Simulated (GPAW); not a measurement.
Two runs on TiS2 (2H monolayer).

The cell holds 3 atoms: 1 Ti and 2 S. Cell: a = 3.255 Å, b = 3.255 Å, c = 14.400 Å, α = 90.0°, β = 90.0°, γ = 120.0°. Vacuum lies along c.

```xyz
3
Lattice="3.2548 0.0000 0.0000 -1.6274 2.8187 0.0000 0.0000 0.0000 14.4000" Properties=species:S:1:pos:R:3
Ti    0.0000    1.8792    7.2000
S     1.6274    0.9396    8.6985
S     1.6274    0.9396    5.7015
```

The structure was relaxed with LDA. The runs that relaxed it are not among those shown.

The first (GPAW, one-shot HSE06 on LDA, PAW, 9×9×1 mesh, static) moved the gap on the mesh from 0.62 eV to 1.84 eV.

**Question.** What gap does the second give (GPAW, G0W0 on LDA, extrapolated in the cutoff, PAW, 9×9×1 mesh, screening to 80 eV, full frequency, Hilbert transform)?

1.73 eV, that is −0.10 eV from the first. The hybrid holds a fixed share of exchange, while G0W0 computes the screening of this system.

These stock PAW sets were not made for GW.

In the G0W0, extrapolated in the cutoff run levels were corrected at 3 k points alone, so a gap called «on the mesh» is the least over those, and an edge elsewhere would be missed.

Measured cost of this study's runs, whether or not they are used above (GPAW, TiS2, 3 atoms, cutoff 450 eV), all on 4 MPI ranks of Arm Neoverse V1, shared host:

| run | level | k-mesh | bands | screening cutoff | frequencies | wall time |
| --- | --- | --- | --- | --- | --- | --- |
| SCF | LDA | 12×12×1 | – | – | – | 7.4 s |
| states at fixed density | LDA | 9×9×1 | 224 | – | – | 69 s |
| hybrid levels | HSE06 on LDA | 9×9×1 | – | – | – | 4.8 s |
| G0W0 | LDA | 9×9×1 | – | 80 eV | full frequency | 7 min |

Each time is that of one step. Some steps read the files of earlier runs, which need not all be listed here.

[Paths, hosts, dates, memory and timing lines, banners, echoed tables and standing remarks are left out of the program output.]

[Logs are printed without paths, hosts, clocks, repeated set-up lines and the standing remarks that a program may print on its own settings, such as how far it seeks lower states.]

[Runs of the session that timed out or met a known fault of the program may be left out.]

[Hosts, paths, dates, database ids (printed as entryN), source tags and the programs' standing remarks are cut or masked in the printed files.]
